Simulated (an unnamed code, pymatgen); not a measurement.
# From a powder pattern to the unit cell

A single-phase powder gives the lines below with neutrons of λ = 1.909 Å. Its formula is Ba2NaCu.

Simulated with pymatgen: kinematic powder neutron diffraction, constant wavelength, bound coherent scattering lengths of natural elements, Lorentz factor 1/(sin² θ cos θ), nuclear scattering alone; no thermal factor. Listed are lines of intensity 1 or more between 5° and 75°.

2θ in degrees (relative intensity): 13.192 (75), 26.724 (7.9), 29.145 (43), 32.817 (87), 37.418 (71), 40.315 (22), 42.706 (23), 45.626 (100), 47.705 (40), 48.526 (5.7), 53.664 (2.3), 54.706 (21), 54.795 (8.8), 55.059 (14), 57.334 (33), 60.425 (32), 62.495 (63), 64.267 (12), 68.801 (3.3), 73.031 (2.9), 73.912 (82), 73.988 (5.8), 74.213 (18)

**Task.** Index the lines, give the cell and say what the absences tell of the space group.

The lines index on hexagonal axes, where 1/d² = 4(h² + hk + k²)/(3a²) + l²/c². Least squares over the listed lines gives 4/(3a²) = 0.055002 and 1/c² = 0.003621 Å⁻².

```
2θ (°)  1/d² obs  hkl  1/d² calc
13.192   0.01448  002    0.01448
26.724   0.05862  101    0.05862
29.145   0.06948  102    0.06948
32.817   0.08759  103    0.08759
37.418   0.11293  104    0.11293
40.315   0.13034  006    0.13034
42.706   0.14552  105    0.14552
45.626   0.16500  110    0.16501
47.705   0.17949  112    0.17949
48.526   0.18534  106    0.18535
53.664   0.22363  201    0.22363
54.706   0.23172  008    0.23172
54.795   0.23242  107    0.23241
55.059   0.23449  202    0.23449
57.334   0.25259  203    0.25259
60.425   0.27794  204    0.27794
62.495   0.29535  116    0.29535
64.267   0.31053  205    0.31052
68.801   0.35035  206    0.35035
73.031   0.38863  211    0.38863
73.912   0.39672  118    0.39673
73.988   0.39742  207    0.39742
74.213   0.39950  212    0.39950
```

Cell: a = 4.9236 Å, c = 16.6191 Å; volume 348.9 Å³.

In the true structure no condition holds for general hkl: the lattice is primitive. Further conditions: hhl: l=2n (conditions on zones mark glide planes, those on rows screw axes). Absences alone leave P31c, P-31c, P6_3mc, P-62c and P6_3/mmc; intensities must choose among them.

In the model, 2 formula units of Ba2NaCu fill the cell, 43.6 Å³ a site, density 3.44 g/cm³.

Structure used (Ba2NaCu, P6_3/mmc (no. 194)):

| site | atom | x | y | z |
| --- | --- | --- | --- | --- |
| 4f | Ba | 1/3 | 2/3 | 0.1138 |
| 2b | Cu | 0 | 0 | 1/4 |
| 2d | Na | 1/3 | 2/3 | 3/4 |

A made-up structure: cell and coordinates come from a PBE relaxation of a made-up starting structure.

Run times and hardware (Ba2NaCu), all on 4 threads of AMD EPYC 9B45 (Zen 5), shared host:

| program | run | level | atoms | k-mesh | cutoff | wall time |
| --- | --- | --- | --- | --- | --- | --- |
| pymatgen | neutron powder pattern | – | – | – | – | 0.89 s |
| unnamed code | cell relaxation | PBE, spin-polarised | 8 | 7×7×2 | 420 eV | 21 s |

[Logs are printed without paths, hosts, clocks, repeated set-up lines and the standing remarks that a program may print on its own settings, such as how far it seeks lower states.]

[A formula made up here can match a known compound.]
